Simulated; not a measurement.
# linear Pd chain, moments started antiparallel: one chain at several levels of theory, part 4 of 4

Aim: how far do the period, the moment and the conductance of the linear Pd chain, moments started antiparallel depend on the functional, the datasets and spin-orbit coupling, and at what cost?

DFT PBE, plane waves, PAW; relaxation of a chain's period (the session's first sound run).

So far, conductance of the lead as this run defines it (G₀): step 3 (bands of the perfect wire, level PBE, k-mesh 1×1×17) 4.00; step 5 (PBEsol, another cell) 4.00; step 7 (RPBE, another cell) 3.99; step 9 (LDA, another cell, k-mesh 1×1×18) 4.00; step 14 (PBE spin-orbit) 3.96.

## (15) The same system on other settings: output.transmission.temperature = 600.0

This step: DFT PBE, plane waves, PAW; channels and complex bands of a perfect chain; changed: output.transmission.temperature = 600.0.

The atoms of the run on the perfect lead (PBE) are kept and the input is varied, to see whether the result depends on it. The ELF is not written this time.

input.yaml

```yaml
crystal:
  lattice:
    - [7.5, 0.0, 0.0]
    - [0.0, 7.5, 0.0]
    - [0.0, 0.0, 4.8302637032]
  atoms:
    - { symbol: Pd, position: [0.5, 0.5, 0.0] }
    - { symbol: Pd, position: [0.5, 0.5, 0.5] }
kpoints:
  mp_grid: { grid: [1, 1, 17] }
  band_path: { path: ["Γ", Z], npoints: 60 }
scf:
  occupations: { method: fermi_dirac, width: 0.05 }
hamiltonian:
  xc: pbe
output:
  transmission:
    e_range: [-2, 2]
    de: 0.035
    kmesh: [1, 1]
    reduced_basis: true
    leads: [[0, 0]]
    temperature: 600.0
  dos: { projected: true, e_range: [-6, 4] }
  write_potential: true
  write_density: true
  volumetric_format: npy
```

Run with:

```sh
dft run input.yaml --threads 4 --pin off --max-ram 8192MiB --backend cpu --events-out ev --progress --plain --runs-dir out
```

Numbers of over 12 decimals in the logs are rounded to 6 here.

Log:

```text
[...]
Crystal: 2 atoms, lattice volume = 271.702 Å³
Basis set: ecut = 420 eV, 5281 PW (Γ)
Bands: 22, of which v1, the nominal top of the filled ones, is band 18 counted from 1 (17 counted from 0)
Symmetry: 32 space group operations
[...]
k-points: 9 of 17
[...]
SCF iter   1: F=—  HF=-13940.779902 eV  |F-HF|=—  |Δ(HF+E_count)|=         —  Δρ=6.37e-3  dr2=1.36e-1  ethr=1.77e-3  ⟨swp⟩=6.7  Hψ=956  notcnv=0
[...]
SCF iter   7: F=-13940.755841 eV  HF=-13940.755841 eV  |F-HF|=1.88e-8  |Δ(HF+E_count)|=   7.50e-8  Δρ=1.78e-6  dr2=6.22e-9  ethr=2.78e-10  ⟨swp⟩=3.0  Hψ=621  notcnv=0
SCF 1 converged in 7 iterations: F = -13940.755841 eV  dr2 = 6.22e-9
[...]
transmission: 6 of 36 steps passed
transmission: 12 of 36 steps passed
[...]
transmission: 36 of 36 steps passed
[...]
SCF converged after 7 iterations
Free energy (F): -13940.755841 eV
[...]
Internal energy: -13940.708684 eV  (E = F + TS)
E sigma→0 (E₀):  -13940.732262 eV
Entropy (-TS):   -0.047157 eV (-23.578 meV/atom)
Fermi energy:    -2.650998 eV
[...]
--- Band table (eV; the first three rows and the last of 9) ---
  k-point 0: bands = [... 14 lower, -3.3206, -3.3206, -2.4677, -2.4677, -2.4564, 0.8898, 0.8898, 2.4201]
  k-point 1: bands = [... 14 lower, -3.3273, -3.3035, -2.5173, -2.5173, -2.4883, 0.9372, 0.9372, 2.3341]
  k-point 2: bands = [... 14 lower, -3.3471, -3.2520, -2.6576, -2.6576, -2.5839, 1.0726, 1.0726, 1.7778]
  k-point 8: bands = [... 14 lower, -3.7370, -3.7342, -3.6688, -3.6664, -2.1545, -1.7995, 2.9671, 2.9671]
--- Transmission ---
  basis      : 497 plane waves across, 6 finite elements along
  points     : 1, standing for a mesh of 1 x 1
[...]
crystal 0  : Pd2, at the sites [0, 0], period 4.8303 Å: whole cells are its period
[...]
filled         : 0.4 meV under the level at which it is neutral
    channels       : 4.000000e0 a spin
[...]
```

Elapsed: 12 s, on 4 threads of AMD EPYC 7R43, shared host; peak memory 0.57 GiB.

This step gave:

```
energy at zero smearing                        : -13940.7323 eV
conductance of the lead as this run defines it : 3.921 G₀
```

Open channels of the lead, one spin against energy, zero at the Fermi level:

energy (eV), open channels of the lead, one spin and a bar from the least value:
```
    -2.00       3.00 ###############
    -1.90       3.00 ###############
    -1.79       3.00 ###############
    -1.69       3.00 ###############
    -1.58       3.00 ###############
    -1.48       3.00 ###############
    -1.37       5.00 ##############################
    -1.23       5.00 ##############################
    -1.12       5.00 ##############################
    -1.02       5.00 ##############################
    -0.92       5.00 ##############################
    -0.81       5.00 ##############################
    -0.70       5.00 ##############################
    -0.60       4.00 ######################
    -0.49       4.00 ######################
    -0.39       4.00 ######################
    -0.28       4.00 ######################
    -0.18       4.00 ######################
    -0.07       4.00 ######################
    -0.01       4.00 ######################
     0.07       4.00 ######################
     0.17       4.00 ######################
     0.28       1.00 
     0.38       1.00 
     0.48       1.00 
     0.59       1.00 
     0.69       1.00 
     0.80       1.00 
     0.91       1.00 
     1.01       1.00 
     1.11       1.00 
     1.22       1.00 
     1.36       1.00 
     1.47       1.00 
     1.57       1.00 
     1.68       1.00 
     1.78       1.00 
     1.89       1.00 
     1.99       1.00
```

It took 12 s against 41 s for the run it varies, and the conductance is 3.92 G₀ against 4.00 G₀.

Side by side:

| quantity | this run | the run it varies | difference |
| --- | --- | --- | --- |
| conductance of the lead as this run defines it (G₀) | 3.9205 | 3.9978 | -0.0772 |

## (16) A repeat with changed settings

This step: DFT PBE, plane waves, PAW; channels and complex bands of a perfect chain; changed: output.transmission.leads = [[0, 5]], scf.max_iter = 50.

The input of the run on the perfect lead (PBE) is made doubtful on purpose. The ELF is not written this time.

Changes to input.yaml since step 15:

```diff
@@ -13,2 +13,3 @@
   occupations: { method: fermi_dirac, width: 0.05 }
+  max_iter: 50
 hamiltonian:
@@ -21,4 +22,3 @@
     reduced_basis: true
-    leads: [[0, 0]]
-    temperature: 600.0
+    leads: [[0, 5]]
   dos: { projected: true, e_range: [-6, 4] }
```

Log:

```text
Error: inconsistent input (output.transmission.leads, crystal): the lead [0, 5] names a site that the cell does not have: it has 2, counted from 0.
List the leads and leave barriers out. Name each by two sites of one ion a step apart, counted from 0. A search, which can't tell a lead from a barrier or a film with its gap, finds:
  [0, 1]  Pd1, period 2.4151 Å from a height of 4.32 Å
```

Wall time 0.06 s (4 threads); peak memory 0.11 GiB.

The input was rejected at the start.

The program's message: “Error: inconsistent input (output.transmission.leads, crystal): the lead [0, 5] names a site that the cell does not have: it has 2, counted from 0.”

The change that led to it: output.transmission.leads = [[0, 5]].

## (17) What came out

- cell length, PBE: 4.830 Å
- cell length, PBEsol: 4.721 Å
- cell length, RPBE: 4.918 Å
- cell length, LDA: 4.645 Å
- cell length, PBE, NC files: 4.831 Å
- cell length, PBE, no spin: 4.830 Å
- conductance, PBE: 4.00 G₀
- conductance, PBEsol: 4.00 G₀
- conductance, RPBE: 3.99 G₀
- conductance, LDA: 4.00 G₀
- conductance, with spin-orbit coupling: 3.96 G₀

Under PBE the cell's length is 4.83 Å, no moment survives, and it is a metal with 4 channels a spin next to the Fermi level, 4.00 G₀ at 300 K. The cell's length spans 5.9 % over the functionals, shortest under LDA and longest under RPBE. A perfect wire passes every open channel, so the conductance counts half a G₀ for each forward-moving state at the Fermi level, spin by spin. At the relaxed period it is a straight line with bonds of 2.42 Å, as the straight start enforces by symmetry. Transport is coherent and elastic here: the atoms are frozen, so scattering by vibrations plays no part.

[Logs are printed without paths, hosts, clocks, repeated set-up lines and the standing remarks that a program may print on its own settings, such as how far it seeks lower states.]

[Hosts, paths, dates, database ids (printed as entryN), source tags and the programs' standing remarks are cut or masked in the printed files.]
